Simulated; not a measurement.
# Stack of 2H-MoS2 under Sc2COF MXene, upper layer turned by 180° in a perpendicular field

Wanted: the out-of-plane response of the stack of 2H-MoS2 under Sc2COF MXene, upper layer turned by 180°. A positive field points along +c.

Program: an electronic-structure code. Level of theory: plane-wave DFT, r2SCAN-D4, built-in PAW. Results are calculated unless marked as measured.

Most raw output is cut from this account.

## Step 1: Set-up

The cell holds 8 atoms: 2 S, 1 Mo, 1 F, 2 Sc, 1 C and 1 O. Its edges and angles: a = 3.203 Å, b = 3.203 Å, c = 52.580 Å, α = 90.0°, β = 90.0°, γ = 120.0°. Regions: layer 1: 2H-MoS2, 3 atoms (2 S and 1 Mo); layer 2: Sc2COF MXene, 5 atoms (1 F, 2 Sc, 1 C and 1 O). Vacuum lies along c.

## Step 2: Relaxation

The starting cell is a guess, so the in-plane lattice and the atoms are relaxed first, with the slab cut off from its images along the normal.

Input file input.yaml:

```yaml
crystal:
  lattice:
    - [3.20304, 0.0, 0.0]
    - [-1.60152, 2.7739140093, 0.0]
    - [0.0, 0.0, 52.5803105637]
  atoms:
    - { symbol: S, position: [0.3333333333, 0.6666666667, 0.397487192] }
    - { symbol: Mo, position: [0.0, 0.0, 0.4285120918] }
    - { symbol: S, position: [0.3333333333, 0.6666666667, 0.4595369917] }
    - { symbol: F, position: [0.0, 0.0, 0.5137397906] }
    - { symbol: Sc, position: [0.6666666667, 0.3333333333, 0.532186806], spin: 1.0 }
    - { symbol: C, position: [0.3333333333, 0.6666666667, 0.5563959673] }
    - { symbol: Sc, position: [0.0, 0.0, 0.5806051285], spin: 1.0 }
    - { symbol: O, position: [0.6666666667, 0.3333333333, 0.602512808] }
  periodic: [true, true, false]
magnetization:
  spin_polarized: true
kpoints:
  mp_grid: { grid: [12, 12, 1] }
hamiltonian:
  xc: r2scan
  dispersion: d4
scf:
  occupations: { method: fermi_dirac, width: 0.05 }
  convergence: { dr2_threshold: 1.0e-09 }
relax:
  f_tol: 0.004
  max_steps: 90
  cell: {}
output:
  write_potential: true
  write_density: true
  volumetric_format: npy
```

Run with:

```bash
> dft run input.yaml --threads 4 --pin off --max-ram 12288MiB --backend cpu --events-out ev --progress --plain --runs-dir out
```

It took 11 min on 4 threads of Arm Neoverse V2, shared host; peak memory 2.1 GiB.

Relaxation path:

```csv
step,energy less that of the first step (eV),largest force component (eV/Å),volume (Å³)
1,0.0000,5.1543,467.17
2,-1.1780,2.8865,471.42
3,-1.4553,1.3453,464.96
4,-1.5298,0.2779,469.64
5,-1.5338,0.0522,471.06
6,-1.5348,0.0507,469.14
7,-1.5350,0.0102,469.89
8,-1.5350,0.0042,469.94
9,-1.5350,0.0041,469.93
10,-1.5350,0.0012,469.94
11*,-1.5353,0.0012,469.94
```

Relaxation steps marked * repeat the geometry before them on a plane-wave basis chosen anew for their cell, so energy and pressure can jump there. Relaxation step 9 was tried and not accepted.

The run keeps the 6 symmetry operations that it works with, so distortions that break them were not tested.

```csv
cell as run,before,after,change
a (Å),3.203,3.213,+0.3 %
b (Å),3.203,3.213,+0.3 %
```

The atoms that moved most (Å, along periodic axes as changes of fractional coordinates times the final cell, across vacuum about the mean position):

```csv
atom,dx,dy,dz,length
Sc7,0.000,0.000,0.400,0.400
F4,0.000,0.000,-0.174,0.174
S3,0.000,0.000,-0.154,0.154
Mo2,0.000,0.000,-0.064,0.064
C6,0.000,0.000,-0.027,0.027
S1,0.000,0.000,0.026,0.026
O8,0.000,0.000,-0.020,0.020
Sc5,0.000,0.000,0.013,0.013
```

This step gave:

```
energy at zero smearing : -12700.0636 eV
total moment            : -0.9995 μB
site moments            : -7.24e-6, -3.89e-5, -4.82e-4, -0.009515, -0.08991, -0.6183, 0.001673, -0.03993 μB
```

Site moment by atom:

```csv
atom,site moment (μB)
S1,0.000
Mo2,0.000
S3,0.000
F4,-0.010
Sc5,-0.090
C6,-0.618
Sc7,0.002
O8,-0.040
```

The lattice constant a goes from 3.203 to 3.213 Å.

## Step 3: Single point, field 0

A sawtooth potential applies the field, turning back in the middle of the vacuum. With the dipole correction the typed value is the field outside the slab. The induced dipole is small, so the SCF threshold is tight.

The cell differs from the one that the last finished run ended in (c 52.580 → 28.735 Å).

Input file input.yaml:

```yaml
crystal:
  lattice:
    - [3.2125036297, 0.0, 0.0]
    - [-1.6062518148, 2.782109753, 0.0]
    - [0.0, 0.0, 28.734700513]
  atoms:
    - { symbol: S, position: [0.3333333333, 0.6666666667, 0.3132101549] }
    - { symbol: Mo, position: [0.0, 0.0, 0.3668658507] }
    - { symbol: S, position: [0.3333333333, 0.6666666667, 0.4204850619] }
    - { symbol: F, position: [0.0, 0.0, 0.5189678087], spin: -0.01 }
    - { symbol: Sc, position: [0.6666666667, 0.3333333333, 0.5592509111], spin: -0.09 }
    - { symbol: C, position: [0.3333333333, 0.6666666667, 0.6021636369], spin: -0.62 }
    - { symbol: Sc, position: [0.0, 0.0, 0.6613211999] }
    - { symbol: O, position: [0.6666666667, 0.3333333333, 0.6867898451], spin: -0.04 }
magnetization:
  spin_polarized: true
kpoints:
  mp_grid: { grid: [18, 18, 1] }
  band_path:
    path: [[0, 0, 0], [0.5, 0, 0], [0.33333333, 0.33333333, 0], [0, 0, 0]]
    npoints: 16
hamiltonian:
  xc: r2scan
  dispersion: d4
scf:
  occupations: { method: fermi_dirac, width: 0.05 }
  convergence: { dr2_threshold: 1.0e-10 }
efield:
  axis: 3
  dipole_correction: true
  ramp_position: 0.97
  ramp_width: 0.06
  amplitude: 0
output:
  dos: { projected: true, e_range: [-6, 5] }
  bader: true
  write_potential: true
  write_density: true
  volumetric_format: npy
  elf: true
```

Run time: 1.9 min. Hardware: 4 threads; peak memory 1.8 GiB.

Numbers from this step:

```
energy at zero smearing        : -12700.0656 eV
site moments                   : -9.98e-6, -6.09e-5, -5.12e-4, -0.009857, -0.08999, -0.6184, 0.001772, -0.03949 μB
work function, upper face      : 6.691 eV
work function, lower face      : 5.161 eV
dipole along the normal        : -0.07553 e·Å
step between the vacuum levels : 1.529 eV
```

Running mean over a fixed 2.5 Å (it still follows the layers) of the planar mean; the ramp of the sawtooth is left out. Electron's electrostatic potential energy less the Fermi level against z:

```csv
z (Å),electron's electrostatic potential energy less the Fermi level (eV)
4,5.16
5,5.16
6,5.14
7,4.54
8,0.0812
9,-5.74
10,-11.8
11,-11.8
12,-6.45
13,-0.525
14,0.907
15,-4.48
16,-8.24
17,-6.57
18,-6.01
19,-6.63
20,-3.16
21,4.10
22,6.60
23,6.69
24,6.69
25,6.69
```

The density of states has structure finer than the step of the table below, so its rows give means over 0.25 eV, whole bins alone (the curve runs from -6 to 1.99 eV). Peaks (eV: height): total -4.370: 14.3, -3.130: 10.7, -3.020: 10.1, -2.910: 9.89, -2.420: 15.1, 1.250: 11.2, 1.550: 10.6; up -4.370: 7.13, -3.130: 5.74, -2.910: 6.07, -2.420: 12.0, -1.670: 5.54, 1.250: 5.63, 1.550: 5.28; down -4.370: 7.20, -3.020: 5.41, -2.610: 5.80, -2.110: 5.43, -1.310: 6.49, 1.220: 5.65, 1.550: 5.34.

Density of states against energy, zero at the Fermi level; means over each step; values in states/eV a cell:

```csv
energy (eV),total,up,down
-5.75,1.49,0.745,0.747
-5.50,0.809,0.406,0.403
-5.25,1.92,0.957,0.960
-5.00,5.61,2.82,2.79
-4.75,1.83,0.919,0.910
-4.50,2.56,1.27,1.29
-4.25,4.44,2.22,2.21
-4.00,2.84,1.15,1.69
-3.75,3.98,1.75,2.23
-3.50,5.76,3.09,2.67
-3.25,5.97,2.61,3.36
-3.00,7.89,3.64,4.25
-2.75,7.61,3.96,3.65
-2.50,6.93,4.55,2.39
-2.25,3.43,1.05,2.39
-2.00,2.83,0.889,1.94
-1.75,4.89,2.90,1.99
-1.50,3.94,2.22,1.71
-1.25,4.30,1.18,3.12
-1.00,5.13,2.48,2.66
-0.75,3.27,1.20,2.07
-0.50,1.39,0.590,0.797
-0.25,0.976,0.704,0.271
0.00,0.859,0.859,0
0.25,0.990,0.990,0
0.50,1.49,1.48,0.0126
0.75,1.18,0.964,0.212
1.00,1.17,0.770,0.401
1.25,4.93,2.46,2.47
1.50,4.29,2.14,2.15
1.75,4.38,2.19,2.19
```

Projected DOS per atom over height of the atomic layer and energy from the Fermi level. Layers: S Mo S F Sc C Sc O from below.

Ten even steps from '0' (0.00 states/eV) to '9' (3.14 states/eV), each cell a mean:
```
27200000
27200000
18100000
00000100
00001200
00000100
00000200
00001501
01002601
04001301
16100100
20200102
30300119
42400229
22200127
12100127
22200001
44400000
11100000
44400000
00000000
11100000
```
Columns: height of the atomic layer (Å) from 9 to 19.7 (not evenly spaced); rows upwards: energy from the Fermi level (eV) from -5.96 to 1.96.

Projected DOS per atom, spin up over height of the atomic layer and energy from the Fermi level. Layers: S Mo S F Sc C Sc O from below.

Values in states/eV, 22 rows by 8 columns, each cell a mean:
```
0.36 1.14 0.37 0.00 0.01 0.00 0.00 0.00
0.37 1.19 0.35 0.00 0.01 0.00 0.00 0.00
0.24 1.26 0.23 0.01 0.08 0.10 0.01 0.00
0.01 0.15 0.01 0.02 0.29 0.47 0.05 0.02
0.00 0.00 0.00 0.02 0.33 0.73 0.10 0.05
0.00 0.00 0.00 0.02 0.15 0.51 0.07 0.10
0.00 0.00 0.00 0.02 0.09 0.35 0.06 0.09
0.01 0.04 0.01 0.03 0.22 0.68 0.13 0.16
0.05 0.25 0.05 0.03 0.34 0.72 0.15 0.16
0.13 0.71 0.13 0.03 0.24 0.44 0.10 0.19
0.18 0.96 0.18 0.02 0.18 0.35 0.08 0.16
0.44 0.05 0.44 0.00 0.00 0.01 0.00 0.03
0.52 0.15 0.51 0.01 0.08 0.29 0.37 2.02
0.62 0.36 0.62 0.01 0.06 0.16 0.40 1.53
0.33 0.40 0.33 0.01 0.02 0.06 0.35 1.08
0.25 0.35 0.25 0.01 0.03 0.11 0.41 1.12
0.35 0.40 0.36 0.00 0.00 0.00 0.01 0.03
0.65 0.73 0.66 0.01 0.00 0.00 0.00 0.00
0.28 0.27 0.28 0.01 0.00 0.00 0.00 0.00
0.77 0.65 0.76 0.03 0.00 0.00 0.00 0.00
0.14 0.11 0.13 0.01 0.00 0.00 0.00 0.00
0.23 0.20 0.24 0.13 0.01 0.00 0.00 0.00
```
Columns: height of the atomic layer (Å) from 9 to 19.7 (not evenly spaced); rows upwards: energy from the Fermi level (eV) from -5.96 to 1.96.

Projected DOS per atom, spin down over height of the atomic layer and energy from the Fermi level. Layers: S Mo S F Sc C Sc O from below.

Ten even steps from '_' (0.00 states/eV) to '@' (1.47 states/eV), each cell a mean:
```
::##::__________
::%%::__________
..%%..__________
__..____________
________________
________________
__________::____
________::%%__..
__..____::@@..::
__==____..==__..
..**..____..____
--__::__..--..==
--__--____....##
==::==____--::@@
::::::____::::%%
..::..____..::##
::::::________::
======__________
......__________
++==++__________
________________
......__________
```
Columns: height of the atomic layer (Å) from 9 to 19.7 (not evenly spaced); rows upwards: energy from the Fermi level (eV) from -5.96 to 1.96.

Deep bands are left out, so band numbers here count from the lowest band kept and differ from the log's. Electronic bands along the path, in eV, zero at the Fermi level; # counts the bands kept:

```csv
point,up #14,up #15,up #16,up #17,down #14,down #15,down #16,down #17
Γ,-0.78,1.06,1.06,1.84,-0.82,-0.24,-0.24,1.83
halfway,-1.07,-0.28,0.72,1.37,-1.69,-0.84,-0.63,1.37
M,-1.64,-0.95,0.53,1.23,-1.66,-1.30,-0.86,1.23
halfway,-1.41,-0.97,0.07,1.08,-1.41,-1.37,-1.07,1.08
K,-1.09,-1.06,-0.30,0.57,-1.46,-1.27,-1.09,0.57
halfway,-1.18,-0.36,0.37,1.11,-1.82,-0.92,-0.82,1.11
Γ,-0.78,1.06,1.06,1.84,-0.82,-0.24,-0.24,1.83
```

Spin density in the ca plane at fractional y = 1.000, with atoms of Mo and F and Sc within 0.2 Å of it.

Values in units of 1e-2 e/Å³, 5 rows by 16 columns, each cell a mean:
```
 0.0  0.0  0.0  0.0  0.0  0.0  0.0  0.0  0.0  0.0  0.0  0.0 -0.1 -0.7  0.0 -0.1
 0.0  0.0  0.0  0.0  0.0  0.0  0.0  0.0  0.0  0.0  0.0  0.0  0.0  0.0 -1.1 -5.6
 0.0  0.0  0.0  0.0  0.0  0.0  0.0  0.0  0.0  0.0  0.0  0.0  0.0  0.0 -1.7 -9.5
 0.0  0.0  0.0  0.0  0.0  0.0  0.0  0.0  0.0  0.0  0.0  0.0  0.0 -0.1 -0.7 -3.6
 0.0  0.0  0.0  0.0  0.0  0.0  0.0  0.0  0.0  0.0  0.0  0.0  0.0 -1.1  0.2  0.6
```
Columns run along c (16.0 Å, from fractional 0.06 to 0.62 of the cell), rows up along a (3.2 Å). Atoms in or near the plane, at fractional coordinates: Mo at (0.37, 0.00), F at (0.52, 0.00).

Electrostatic potential energy in the ca plane at fractional y = 1.000, with atoms of Mo and F and Sc within 0.2 Å of it. With pseudopotentials it is smooth inside the atoms' cores, unlike the true potential.

Values in eV, 5 rows by 16 columns, each cell a mean:
```
  6   4 -26 -51  -4   5   6 -25  -4   3  -1 -40 -18   5   7   8
  6   0  -4 -11  -2   3   6   3  -4  -1   2  -5   0   7   8   8
  5  -3  -1   0  -4   1   6   2  -8  -4   3   2   4   7   8   8
  6   2  -9 -22  -1   4   6  -1  -2   1   2 -13  -4   6   7   8
  6   4 -31 -56  -6   5   6 -34  -6   4  -2 -48 -23   5   7   7
```
Columns run along c (16.0 Å, from fractional 0.26 to 0.82 of the cell; values clipped at the 3rd and 97th percentile), rows up along a (3.2 Å). Atoms in or near the plane, at fractional coordinates: Mo at (0.37, 0.00), F at (0.52, 0.00), Sc at (0.66, 0.00).

Valence density in the ca plane at fractional y = 1.000, with atoms of Mo and F and Sc within 0.2 Å of it. It is the smooth field of the valence electrons, not physical close to the nuclei.

Values in units of 1e0 e/Å³, 5 rows by 16 columns, each cell a mean:
```
0.0 0.2 1.8 4.1 0.4 0.1 0.2 4.2 0.7 0.1 0.2 3.8 1.4 0.0 0.0 0.0
0.1 0.3 0.5 0.6 0.4 0.2 0.0 0.2 0.2 0.3 0.2 0.4 0.3 0.0 0.0 0.0
0.1 0.4 0.4 0.3 0.5 0.3 0.0 0.1 0.3 0.4 0.3 0.2 0.4 0.1 0.0 0.0
0.0 0.3 0.6 1.3 0.4 0.1 0.1 0.6 0.3 0.2 0.2 0.9 0.4 0.0 0.0 0.0
0.0 0.1 2.3 5.1 0.5 0.1 0.2 6.5 1.1 0.1 0.2 4.9 1.9 0.0 0.0 0.0
```
Columns run along c (16.0 Å, from fractional 0.26 to 0.82 of the cell), rows up along a (3.2 Å). Atoms in or near the plane, at fractional coordinates: Mo at (0.37, 0.00), F at (0.52, 0.00), Sc at (0.66, 0.00).

The work function of the upper face is 6.69 eV.

## Step 4: Single point, field 0.1 V/Å

Changes to input.yaml since step 3:

```diff
@@ -32,6 +32,4 @@
   ramp_width: 0.06
-  amplitude: 0
+  amplitude: 0.1
 output:
-  dos: { projected: true, e_range: [-6, 5] }
-  bader: true
   write_potential: true
@@ -39,2 +37 @@
   volumetric_format: npy
-  elf: true
```

Elapsed: 2 min, on 4 threads; peak memory 1.8 GiB; 7.9 min of CPU time.

The dipole is -0.0248 e·Å, 0.0507 e·Å from its value without field.

## Step 5: Single point, field -0.1 V/Å

Changes to input.yaml since step 4:

```diff
@@ -32,3 +32,3 @@
   ramp_width: 0.06
-  amplitude: 0.1
+  amplitude: -0.1
 output:
```

The job ended after 1.7 min (4 threads; peak memory 1.8 GiB).

The dipole is -0.126 e·Å, -0.0506 e·Å from its value without field.

## Step 6: Atoms held, field 0.5 V/Å

Changes to input.yaml since step 5:

```diff
@@ -32,3 +32,3 @@
   ramp_width: 0.06
-  amplitude: -0.1
+  amplitude: 0.5
 output:
```

Elapsed: 1.7 min, on 4 threads; peak memory 1.8 GiB.

The dipole is 0.196 e·Å, 0.272 e·Å from its value without field.

## Step 7: Single point, field -0.3 V/Å

Changes to input.yaml since step 6:

```diff
@@ -32,4 +32,6 @@
   ramp_width: 0.06
-  amplitude: 0.5
+  amplitude: -0.3
 output:
+  dos: { projected: true, e_range: [-6, 5] }
+  bader: true
   write_potential: true
@@ -37 +39,2 @@
   volumetric_format: npy
+  elf: true
```

Run time: 2 min. Hardware: 4 threads; peak memory 1.8 GiB.

The dipole is -0.228 e·Å, -0.152 e·Å from its value without field.

## Step 8: Response, atoms held

This step: plane-wave DFT, r2SCAN-D4, built-in PAW; response to a field along the normal, atoms held.

The dipoles give the slope, and the difference of two potentials shows where the field is screened.

This step gave:

| Item | Value |
| --- | --- |
| equivalent conductor thickness p/(ε₀AE) | 10.26 Å |
| distance between the outer atoms | 10.73 Å |

Table of dipole of the cell by applied field:

```csv
applied field (V/Å),dipole of the cell (e·Å)
-0.300,-0.228
-0.100,-0.126
0.000,-0.0755
0.100,-0.0248
0.500,0.196
```

Table of total moment by applied field:

```csv
applied field (V/Å),total moment (μB)
-0.300,-0.999
-0.100,-0.999
0.000,-1.000
0.100,-1.000
0.500,-1.01
```

Local field over the applied field, running mean. From the potentials at -0.1 and 0.1 V/Å; running mean over 2.5 Å. The local field over applied field by z:

z (Å), local field over applied field and a bar:
```
      4.5      0.999 ##############################
      5.0      0.997 ##############################
      5.5      0.992 ##############################
      6.0      0.975 #############################
      6.5      0.928 ############################
      7.0      0.828 #########################
      7.5      0.676 ####################
      8.0      0.504 ##############
      8.5      0.327 #########
      9.0      0.182 ####
      9.5      0.095 ##
     10.0      0.058 #
     10.5      0.041 
     11.0      0.053 
     11.5      0.085 #
     12.0      0.158 ####
     12.5      0.278 #######
     13.0      0.405 ###########
     13.5      0.487 ##############
     14.0      0.523 ###############
     14.5      0.499 ##############
     15.0      0.410 ############
     15.5      0.292 ########
     16.0      0.201 #####
     16.5      0.135 ###
     17.0      0.098 ##
     17.5      0.097 ##
     18.0      0.110 ##
     18.5      0.134 ###
     19.0      0.183 ####
     19.5      0.272 #######
     20.0      0.398 ###########
     20.5      0.559 ################
     21.0      0.723 #####################
     21.5      0.861 ##########################
     22.0      0.947 ############################
     22.5      0.983 #############################
     23.0      0.995 ##############################
     23.5      0.999 ##############################
     24.0      1.000 ##############################
     24.5      1.000 ##############################
```

[end of part 1 of 2]

[Logs are printed without paths, hosts, clocks, repeated set-up lines and the standing remarks that a program may print on its own settings, such as how far it seeks lower states.]

[Hosts, paths, dates, database ids (printed as entryN), source tags and the programs' standing remarks are cut or masked in the printed files.]

[Maps of the electrostatic potential energy from the program leave out the sawtooth potential of an applied field or a dipole correction, so their vacuum need not be flat; planar profiles and work functions include it.]
